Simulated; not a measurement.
**A defect in a wire: (2,2) C nanotube, N in place of one C**

Aim: how much does this defect scatter, and at which energies?

Method: DFT PBE, plane waves, PAW; relaxation of a wire's period, in the first sound run; inputs show where later runs differ.

## (1) Starting point

The cell holds 8 atoms: 8 C. Its edges and angles: a = 9.512 Å, b = 9.512 Å, c = 2.460 Å, α = 90.0°, β = 90.0°, γ = 90.0°. Vacuum lies along a and b. The structure's axis is c.

## (2) Relaxation of atoms and period

Band widths follow the bond lengths, so the wire is relaxed first. The atoms and the third cell vector are free; the box across stays fixed as vacuum. A Fermi-Dirac smearing is set since the result may be a metal. The pressure printed is a third of the stress's trace over the whole box, vacuum included; only the stress along the axis is relaxed.

Contents of input.yaml:

```yaml
crystal:
  lattice:
    - [9.512, 0.0, 0.0]
    - [0.0, 9.512, 0.0]
    - [0.0, 0.0, 2.4595121467]
  atoms:
    - { symbol: C, position: [0.571278403, 0.623457807, 0.0] }
    - { symbol: C, position: [0.642556795, 0.500000012, 0.0] }
    - { symbol: C, position: [0.376542217, 0.571278403, 0.5] }
    - { symbol: C, position: [0.500000012, 0.642556795, 0.5] }
    - { symbol: C, position: [0.500000012, 0.35744323, 0.5] }
    - { symbol: C, position: [0.623457807, 0.428721621, 0.5] }
    - { symbol: C, position: [0.35744323, 0.500000012, 0.0] }
    - { symbol: C, position: [0.428721621, 0.376542217, 0.0] }
kpoints:
  mp_grid: { grid: [1, 1, 33] }
scf:
  occupations: { method: fermi_dirac, width: 0.05 }
hamiltonian:
  xc: pbe
relax:
  cell: { fix: [a, b, alpha, beta, gamma] }
  max_steps: 60
```

On the command line:

```console
$ dft run input.yaml --threads 8 --pin off --max-ram 16384MiB --backend cpu --events-out ev --progress --plain --runs-dir out
```

Numbers of over 12 decimals in the logs are rounded to 6 here.

The program printed:

```text
Engine: dft, x86_64-unknown-linux-gnu
Pseudopotentials: kind: paw
Pseudopotential: C, paw, valence charge 4, recommended cutoff 420 eV (normal), C.paw
Functional definition: PBE
  parameter kappa = 0.804
  parameter beta = 0.066725
  exchange = pbe_x(kappa = kappa, mu = beta*pi^2/3)
  correlation = pbe_c(beta = beta)
Crystal: 8 atoms, lattice volume = 222.532 Å³
Basis set: ecut = 420 eV, 4313 PW (Γ), exchange–correlation on 128×128×36 points (8 copies of the dense FFT grid, shifted against one another)
Bands: 24, of which v1, the nominal top of the filled ones, is band 16 counted from 1 (15 counted from 0)
Symmetry: 8 space group operations
Space group: P42/m (ITA 84), of the structure as read, at distance tolerance 6.1e-5 Å
k-points: 17 of 33
Non-local potential: C, projectors of the file, l = 0: 2, l = 1: 2, l = 2: 1
PAW form: soft (Blöchl's): semilocal exchange-correlation on the pseudo side does not see the compensation charge
PAW one-centre angular grid: C, 110 points (default); XC on 64 Gauss nodes
Initial density: superposition of atomic densities (neutral atoms: chi_scale 0, normalization atom), corrected by the library's trained network
Initial wavefunctions: pseudopotential atomic-orbital guess
Functional: x = pbe(κ = 0.804, μ = 0.219515), c = pbe(β = 0.066725)
SCF iter   1: F=—  HF=-1997.910843 eV  |F-HF|=—  |Δ(HF+E_count)|=         —  Δρ=7.48e-3  dr2=6.67e-2  ethr=1.77e-3  ⟨swp⟩=8.4  Hψ=2596  notcnv=0  defer=2
preconditioner: auto → LDOS  [metal: Δε(μ)=0.048 eV  Ē_g=13.894 eV  σ=0.050 eV  W_gap=0.23  n_scr=24 (ndim 8)  ℏωp=14.1 eV  f_vac=0.648  D(μ)=4.13/eV (n_scr^D=20)  β→1.0]
SCF iter   2: F=—  HF=-1997.931699 eV  |F-HF|=—  |Δ(HF+E_count)|=   2.09e-2  Δρ=1.84e-3  dr2=6.65e-3  ethr=2.08e-4  ⟨swp⟩=3.9  Hψ=984  notcnv=0  defer=43
SCF iter   3: F=—  HF=-1997.931916 eV  |F-HF|=—  |Δ(HF+E_count)|=   2.17e-4  Δρ=9.83e-4  dr2=4.31e-3  ethr=2.08e-5  ⟨swp⟩=2.3  Hψ=732  notcnv=0  defer=43
SCF iter   4: F=—  HF=-1997.931034 eV  |F-HF|=—  |Δ(HF+E_count)|=   8.82e-4  Δρ=3.49e-4  dr2=3.02e-4  ethr=1.35e-5  ⟨swp⟩=2.2  Hψ=597  notcnv=0  defer=43
SCF iter   5: F=—  HF=-1997.931026 eV  |F-HF|=—  |Δ(HF+E_count)|=   7.81e-6  Δρ=1.18e-4  dr2=5.83e-5  ethr=9.45e-7  ⟨swp⟩=2.5  Hψ=656  notcnv=0  defer=43
SCF iter   6: F=—  HF=-1997.931209 eV  |F-HF|=—  |Δ(HF+E_count)|=   1.83e-4  Δρ=2.31e-5  dr2=2.00e-6  ethr=1.82e-7  ⟨swp⟩=2.4  Hψ=645  notcnv=0  defer=43
SCF iter   7: F=-1997.931209 eV  HF=-1997.931209 eV  |F-HF|=3.81e-8  |Δ(HF+E_count)|=   1.41e-7  Δρ=3.46e-6  dr2=4.29e-8  ethr=3.13e-10  ⟨swp⟩=4.0  Hψ=1904  notcnv=0
SCF 1 converged in 7 iterations: F = -1997.931209 eV  dr2 = 4.29e-8
  greatest PAW one-centre occupation: 0.686 electrons in one spin orbital (limit 2), on the C atom at site 6 (counted from 0), in its partial waves of l = 0
relax step   1: F+E_penalty+E_count = -1997.93120887 eV  Δ(F+E_penalty+E_count) = +0.000e0 eV  max|allowed force component| = 2.184e0 eV/Å  Δτ_max = 0.0000 Å  P = +11.259 GPa  Ω = 222.532 Å³  fix = [a, b, alpha, beta, gamma]  reactions: a +8.410, b +8.410 GPa  (7 SCF iters, dr2 threshold 1.00e-7 eV, accepted)
Crystal: 8 atoms, lattice volume = 228.277 Å³
Basis set: ecut = 420 eV, 4441 PW (Γ), exchange–correlation on 128×128×36 points (8 copies of the dense FFT grid, shifted against one another)
Initial density: handed on by an earlier stage of this run
Initial wavefunctions: those handed on with the density
iter 1 solved again at ethr=1.44e-3 eV; its pass at ethr=3.10e-3 eV (dr2=4.61e-1 eV) is discarded
SCF iter   1: F=—  HF=-1998.874475 eV  |F-HF|=—  |Δ(HF+E_count)|=         —  Δρ=1.24e-2  dr2=4.40e-1  ethr=1.44e-3  ⟨swp⟩=1.2  Hψ=2217  notcnv=0
preconditioner: auto → LDOS  [metal: Δε(μ)=0.015 eV  Ē_g=13.067 eV  σ=0.050 eV  W_gap=0.07  n_scr=24 (ndim 8)  ℏωp=13.9 eV  f_vac=0.646  D(μ)=3.65/eV (n_scr^D=20)  β→1.0]
SCF iter   2: F=—  HF=-1998.802494 eV  |F-HF|=—  |Δ(HF+E_count)|=   7.20e-2  Δρ=8.65e-3  dr2=1.99e-1  ethr=1.38e-3  ⟨swp⟩=2.9  Hψ=801  notcnv=0
SCF iter   3: F=—  HF=-1998.761352 eV  |F-HF|=—  |Δ(HF+E_count)|=   4.11e-2  Δρ=1.80e-3  dr2=1.38e-2  ethr=6.22e-4  ⟨swp⟩=2.5  Hψ=791  notcnv=0  defer=24
SCF iter   4: F=—  HF=-1998.759850 eV  |F-HF|=—  |Δ(HF+E_count)|=   1.50e-3  Δρ=4.96e-4  dr2=1.28e-3  ethr=4.31e-5  ⟨swp⟩=2.1  Hψ=703  notcnv=0  defer=24
SCF iter   5: F=—  HF=-1998.759588 eV  |F-HF|=—  |Δ(HF+E_count)|=   2.61e-4  Δρ=1.01e-4  dr2=4.99e-5  ethr=4.00e-6  ⟨swp⟩=2.2  Hψ=739  notcnv=0  defer=24
SCF iter   6: F=—  HF=-1998.759751 eV  |F-HF|=—  |Δ(HF+E_count)|=   1.63e-4  Δρ=2.24e-5  dr2=1.73e-6  ethr=1.56e-7  ⟨swp⟩=2.1  Hψ=664  notcnv=0  defer=24
SCF iter   7: F=-1998.759752 eV  HF=-1998.759751 eV  |F-HF|=1.27e-7  |Δ(HF+E_count)|=   5.39e-7  Δρ=4.95e-6  dr2=2.53e-8  ethr=2.50e-9  ⟨swp⟩=5.0  Hψ=1521  notcnv=0
SCF 2 converged in 7 iterations: F = -1998.759752 eV  dr2 = 2.53e-8
  greatest PAW one-centre occupation: 0.670 electrons in one spin orbital (limit 2), on the C atom at site 7 (counted from 0), in its partial waves of l = 0
relax step   2: F+E_penalty+E_count = -1998.75975150 eV  Δ(F+E_penalty+E_count) = -8.285e-1 eV  max|allowed force component| = 8.440e-1 eV/Å  Δτ_max = 0.0356 Å  P = +4.146 GPa  Ω = 228.277 Å³  energy of the carried Pulay correction = -5.774e-3 eV  fix = [a, b, alpha, beta, gamma]  reactions: a +2.988, b +2.988 GPa  (7 SCF iters, dr2 threshold 8.00e-7 eV, accepted)
Crystal: 8 atoms, lattice volume = 231.638 Å³
Basis set: ecut = 420 eV, 4537 PW (Γ), exchange–correlation on 128×128×36 points (8 copies of the dense FFT grid, shifted against one another)
iter 1 solved again at ethr=3.68e-4 eV; its pass at ethr=3.10e-3 eV (dr2=1.18e-1 eV) is discarded
SCF iter   1: F=—  HF=-1998.949222 eV  |F-HF|=—  |Δ(HF+E_count)|=         —  Δρ=6.41e-3  dr2=1.14e-1  ethr=3.68e-4  ⟨swp⟩=1.8  Hψ=2060  notcnv=0
preconditioner: auto → LDOS  [metal: Δε(μ)=0.026 eV  Ē_g=12.954 eV  σ=0.050 eV  W_gap=0.13  n_scr=24 (ndim 8)  ℏωp=13.8 eV  f_vac=0.642  D(μ)=4.26/eV (n_scr^D=20)  β→1.0]
SCF iter   2: F=—  HF=-1998.931477 eV  |F-HF|=—  |Δ(HF+E_count)|=   1.77e-2  Δρ=4.67e-3  dr2=5.98e-2  ethr=3.55e-4  ⟨swp⟩=3.2  Hψ=839  notcnv=0
SCF iter   3: F=—  HF=-1998.919717 eV  |F-HF|=—  |Δ(HF+E_count)|=   1.18e-2  Δρ=9.62e-4  dr2=3.87e-3  ethr=1.87e-4  ⟨swp⟩=2.3  Hψ=740  notcnv=0
SCF iter   4: F=—  HF=-1998.919312 eV  |F-HF|=—  |Δ(HF+E_count)|=   4.04e-4  Δρ=2.79e-4  dr2=3.76e-4  ethr=1.21e-5  ⟨swp⟩=2.1  Hψ=757  notcnv=0
SCF iter   5: F=—  HF=-1998.919459 eV  |F-HF|=—  |Δ(HF+E_count)|=   1.46e-4  Δρ=5.98e-5  dr2=2.07e-5  ethr=1.17e-6  ⟨swp⟩=2.3  Hψ=824  notcnv=0  defer=1
[...]
relax step  27: F+E_penalty+E_count = -1998.93659876 eV  Δ(F+E_penalty+E_count) = +1.177e-3 eV  max|allowed force component| = 9.236e-2 eV/Å  Δτ_max = 0.0978 Å  P = -0.408 GPa  Ω = 233.303 Å³  energy of the carried Pulay correction = -1.071e-2 eV  fix = [a, b, alpha, beta, gamma]  (8 SCF iters, dr2 threshold 9.74e-9 eV, rejected (line search))
relax step  28: F+E_penalty+E_count = -1998.93797097 eV  Δ(F+E_penalty+E_count) = -1.949e-4 eV  max|allowed force component| = 4.727e-3 eV/Å  Δτ_max = 0.0182 Å  P = -0.028 GPa  Ω = 233.324 Å³  energy of the carried Pulay correction = -1.073e-2 eV  fix = [a, b, alpha, beta, gamma]  reactions: a -0.056, b -0.056 GPa  (9 SCF iters, accepted)
relax step  29: F+E_penalty+E_count = -1998.93803839 eV  Δ(F+E_penalty+E_count) = -6.741e-5 eV  max|allowed force component| = 3.889e-2 eV/Å  Δτ_max = 0.0690 Å  P = -0.191 GPa  Ω = 233.389 Å³  energy of the carried Pulay correction = -1.079e-2 eV  fix = [a, b, alpha, beta, gamma]  reactions: a -0.210, b -0.210 GPa  (9 SCF iters, accepted)
relax step  30: F+E_penalty+E_count = -1998.93831585 eV  Δ(F+E_penalty+E_count) = -2.775e-4 eV  max|allowed force component| = 1.798e-2 eV/Å  Δτ_max = 0.0156 Å  P = +0.009 GPa  Ω = 233.293 Å³  energy of the carried Pulay correction = -1.070e-2 eV  fix = [a, b, alpha, beta, gamma]  reactions: a -0.027, b -0.027 GPa  (6 SCF iters, dr2 threshold 9.45e-8 eV, accepted)
relax step  31: F+E_penalty+E_count = -1998.93838939 eV  Δ(F+E_penalty+E_count) = -7.354e-5 eV  max|allowed force component| = 5.718e-3 eV/Å  Δτ_max = 0.0240 Å  P = -0.053 GPa  Ω = 233.354 Å³  energy of the carried Pulay correction = -1.076e-2 eV  fix = [a, b, alpha, beta, gamma]  reactions: a -0.074, b -0.074 GPa  (7 SCF iters, dr2 threshold 2.02e-8 eV, accepted)
relax step  32: F+E_penalty+E_count = -1998.95607409 eV  Δ(F+E_penalty+E_count) = -1.768e-2 eV  max|allowed force component| = 1.077e-2 eV/Å  Δτ_max = 0.0000 Å  P = +0.067 GPa  Ω = 233.354 Å³  fix = [a, b, alpha, beta, gamma]  reactions: a -0.003, b -0.003 GPa  stress off target by 2.08e-1 GPa on what of the cell is left free  SCF on the basis re-selected at this cell (its energy is not comparable with the rows above)  (6 SCF iters)
relax step  33: F+E_penalty+E_count = -1998.95594199 eV  Δ(F+E_penalty+E_count) = +1.321e-4 eV  max|allowed force component| = 2.597e-2 eV/Å  Δτ_max = 0.0376 Å  P = -0.094 GPa  Ω = 233.641 Å³  energy of the carried Pulay correction = -3.192e-4 eV  fix = [a, b, alpha, beta, gamma]  reactions: a -0.102, b -0.102 GPa  (7 SCF iters, dr2 threshold 1.08e-7 eV, accepted)
relax step  34: F+E_penalty+E_count = -1998.95573010 eV  Δ(F+E_penalty+E_count) = +2.119e-4 eV  max|allowed force component| = 1.206e-2 eV/Å  Δτ_max = 0.0313 Å  P = +0.005 GPa  Ω = 233.798 Å³  energy of the carried Pulay correction = -4.950e-4 eV  fix = [a, b, alpha, beta, gamma]  (7 SCF iters, dr2 threshold 4.22e-8 eV, rejected (line search))
relax step  35: F+E_penalty+E_count = -1998.95603211 eV  Δ(F+E_penalty+E_count) = -9.012e-5 eV  max|allowed force component| = 3.030e-3 eV/Å  Δτ_max = 0.0150 Å  P = -0.006 GPa  Ω = 233.641 Å³  energy of the carried Pulay correction = -3.196e-4 eV  fix = [a, b, alpha, beta, gamma]  reactions: a -0.009, b -0.009 GPa  (8 SCF iters, accepted)
iter 1 solved again at ethr=1.05e-7 eV; its pass at ethr=3.10e-3 eV (dr2=3.35e-5 eV) is discarded
SCF iter   1: F=—  HF=-1998.956070 eV  |F-HF|=—  |Δ(HF+E_count)|=         —  Δρ=4.40e-6  dr2=5.70e-9  ethr=1.05e-7  ⟨swp⟩=4.2  Hψ=3849  notcnv=0
eigensolver tolerance schedule: the retry pair's looser diagonalisation over-reported the residual by 5879.81 of it (diagonalisation noise at 0.25 of the residual, at the tolerance the schedule requests for it); recorded, not acted on — ethr = c·dr2/N_el stays at c = 1.0e-1
preconditioner: auto → LDOS  [metal: Δε(μ)=0.026 eV  Ē_g=13.026 eV  σ=0.050 eV  W_gap=0.13  n_scr=24 (ndim 8)  ℏωp=13.7 eV  f_vac=0.641  D(μ)=3.48/eV (n_scr^D=20)  β→1.0]
SCF iter   2: F=—  HF=-1998.956246 eV  |F-HF|=—  |Δ(HF+E_count)|=   1.77e-4  Δρ=9.94e-7  dr2=8.76e-10  ethr=1.78e-11  ⟨swp⟩=3.6  Hψ=1009  notcnv=0
SCF iter   3: F=—  HF=-1998.956246 eV  |F-HF|=—  |Δ(HF+E_count)|=   1.73e-9  Δρ=2.78e-7  dr2=8.32e-11  ethr=2.74e-12  ⟨swp⟩=2.0  Hψ=682  notcnv=0
SCF iter   4: F=-1998.956246 eV  HF=-1998.956246 eV  |F-HF|=4.14e-11  |Δ(HF+E_count)|=  2.52e-10  Δρ=1.39e-7  dr2=6.03e-11  ethr=1.00e-12  ⟨swp⟩=5.0  Hψ=1475  notcnv=0
SCF 36 converged in 4 iterations: F = -1998.956246 eV  dr2 = 6.03e-11
relax step  36: F+E_penalty+E_count = -1998.95624624 eV  Δ(F+E_penalty+E_count) = -2.141e-4 eV  max|allowed force component| = 3.011e-3 eV/Å  Δτ_max = 0.0000 Å  P = -0.006 GPa  Ω = 233.641 Å³  fix = [a, b, alpha, beta, gamma]  reactions: a -0.009, b -0.009 GPa  stress off target by 1.54e-3 GPa on what of the cell is left free  SCF on the basis re-selected at this cell (its energy is not comparable with the rows above)  (4 SCF iters)
basis re-selected at this cell: Δ(F+E_penalty+E_count) = -2.141e-4 eV, ΔP = +0.000 GPa vs the last step (what re-selecting the basis moved, of the pressure what is left beyond the Pulay correction that the steps carried, after the strain that the cell walked since its last selection, with what the two solves' SCF thresholds leave and, on support functions, any second-order correction that the steps lacked; it is no m [...]
SCF converged after 4 iterations
Free energy (F): -1998.956246 eV
Harris-Foulkes:  -1998.956246 eV  (|F-HF|=4.14e-11)
Internal energy: -1998.929490 eV  (E = F + TS)
E sigma→0 (E₀):  -1998.942868 eV
Entropy (-TS):   -0.026756 eV (-3.344 meV/atom)
Fermi energy:    -0.937910 eV
--- Per-component energies (eV) ---
  E_band       = -319.325955
  E_kinetic    = 720.545881
  E_local      = -6283.090552  (includes V_loc(G=0)·N_el)
  E_nonlocal   = 216.835766
  E_hartree    = 2775.002446
  E_xc         = -380.327695
  E_vxc        = -470.708661  (∫ρ·V_xc dr)
  E_paw        = -793.538581  (= ΣΔE_a)
  E_vpaw       = -52.913021  (= ΣTr[D̂ρ^β])
  E_aug_tail   = 0.000062  (compensation charges beyond the density's cutoff)
  E_ewald      = 1745.643183
  E_smearing   = -0.026756  (= −TS)
  E_closure    = -0.000000  (closes the sum)
  Σ components = -1998.956246   (vs F -1998.956246, Δ=0.00e0)
--- Forces (eV/Å), atoms counted from 1 ---
  atom   1  C      0.00161267    -0.00156745     0.00000000
  atom   2  C     -0.00299109     0.00301096     0.00000000
  atom   3  C      0.00156745     0.00161267     0.00000000
  atom   4  C     -0.00301096    -0.00299109     0.00000000
  atom   5  C      0.00301096     0.00299109     0.00000000
  atom   6  C     -0.00156745    -0.00161267     0.00000000
  atom   7  C      0.00299109    -0.00301096     0.00000000
  atom   8  C     -0.00161267     0.00156745     0.00000000
  max |Σ_I F_I| component: 1.52e-18 eV/Å
--- Stress (GPa, compression-positive) ---
       -0.009464      -0.000000       0.000000
        0.000000      -0.009464       0.000000
        0.000000       0.000000       0.001536
  P = ⅓ Tr σ = -0.0058 GPa (-0.058 kbar)
--- Relaxed structure (34 steps of the walk, 28 accepted, 2 SCFs on fresh bases) ---
  F+E_penalty+E_count = -1998.95624624 eV   max|allowed force component| = 3.011e-3 eV/Å   (the final SCF, on the basis selected at the relaxed cell)
  cell:  # Å, volume = 233.6410 Å³
    - [9.512, 0, 0.0]
    - [0, 9.512, 0.0]
    - [0.0, 0.0, 2.582293]
  atoms:
    - { symbol: C, position: [0.622147, 0.583645, 0.0] }
    - { symbol: C, position: [0.634852, 0.438581, 0.0] }
    - { symbol: C, position: [0.416355, 0.622147, 0.500000] }
    - { symbol: C, position: [0.561419, 0.634852, 0.500000] }
    - { symbol: C, position: [0.438581, 0.365148, 0.500000] }
    - { symbol: C, position: [0.583645, 0.377853, 0.500000] }
    - { symbol: C, position: [0.365148, 0.561419, 0.0] }
    - { symbol: C, position: [0.377853, 0.416355, 0.0] }
```

Wall time 83 s (8 threads of Intel Xeon at 2.70GHz, shared host); peak memory 0.7 GiB; 6.2 min of CPU time.

The steps of the relaxation (22 of 36):

| step | energy less that of the first step (eV) | largest force component (eV/Å) | pressure (GPa) | volume (Å³) |
| --- | --- | --- | --- | --- |
| 1 | 0.0000 | 2.1842 | 11.26 | 222.53 |
| 3 | -0.9882 | 0.2639 | 0.54 | 231.64 |
| 4 | -0.9964 | 0.1179 | -0.14 | 232.73 |
| 6 | -0.9991 | 0.0163 | -0.04 | 233.39 |
| 8 | -1.0000 | 0.0106 | -0.03 | 233.34 |
| 9 | -0.9993 | 0.1106 | -0.45 | 233.31 |
| 11 | -1.0002 | 0.1172 | -0.47 | 233.32 |
| 13 | -1.0021 | 0.0408 | -0.18 | 233.45 |
| 14 | -1.0022 | 0.0795 | -0.32 | 233.44 |
| 16 | -1.0036 | 0.0049 | -0.03 | 233.36 |
| 18 | -1.0049 | 0.0606 | -0.19 | 233.36 |
| 19 | -1.0052 | 0.0366 | 0.02 | 233.40 |
| 21 | -1.0060 | 0.0150 | -0.02 | 233.37 |
| 23 | -1.0045 | 0.1062 | -0.48 | 233.34 |
| 24 | -0.9936 | 0.3463 | 0.89 | 232.38 |
| 26 | -1.0066 | 0.0125 | -0.05 | 233.34 |
| 28 | -1.0068 | 0.0047 | -0.03 | 233.32 |
| 29 | -1.0068 | 0.0389 | -0.19 | 233.39 |
| 31 | -1.0072 | 0.0057 | -0.05 | 233.35 |
| 33 | -1.0247 | 0.0260 | -0.09 | 233.64 |
| 34 | -1.0245 | 0.0121 | 0.00 | 233.80 |
| 36* | -1.0250 | 0.0030 | -0.01 | 233.64 |

Relaxation steps marked * repeat the geometry before them on a plane-wave basis chosen anew for their cell, so energy and pressure can jump there. Other such steps can lie between the rows shown. Relaxation steps 9, 11, 23, 24, 27, 34 were tried and not accepted.

Forces are held to the 8 operations that the run works with; a distortion that breaks them can't arise in this run.

| cell as run | before | after | change |
| --- | --- | --- | --- |
| c (Å) | 2.460 | 2.582 | +5.0 % |

The atoms that moved most (Å, along periodic axes as changes of fractional coordinates times the final cell, across vacuum about the mean position):

| atom | dx | dy | dz | length |
| --- | --- | --- | --- | --- |
| C3 | 0.379 | 0.484 | 0.000 | 0.614 |
| C1 | 0.484 | -0.379 | 0.000 | 0.614 |
| C8 | -0.484 | 0.379 | 0.000 | 0.614 |
| C6 | -0.379 | -0.484 | 0.000 | 0.614 |
| C4 | 0.584 | -0.073 | 0.000 | 0.589 |
| C7 | 0.073 | 0.584 | 0.000 | 0.589 |
| C2 | -0.073 | -0.584 | 0.000 | 0.589 |
| C5 | -0.584 | 0.073 | 0.000 | 0.589 |

Numbers from this step:

```yaml
energy_at_zero_smearing: -1998.9429 eV
cell_length_along_the_wire: 2.582 Å
```

The cell's length comes to 2.582 Å with spin left out.

(Part 1 of 5 ends here.)

[Logs are printed without paths, hosts, clocks, repeated set-up lines and the standing remarks that a program may print on its own settings, such as how far it seeks lower states.]

[Hosts, paths, dates, database ids (printed as entryN), source tags and the programs' standing remarks are cut or masked in the printed files.]
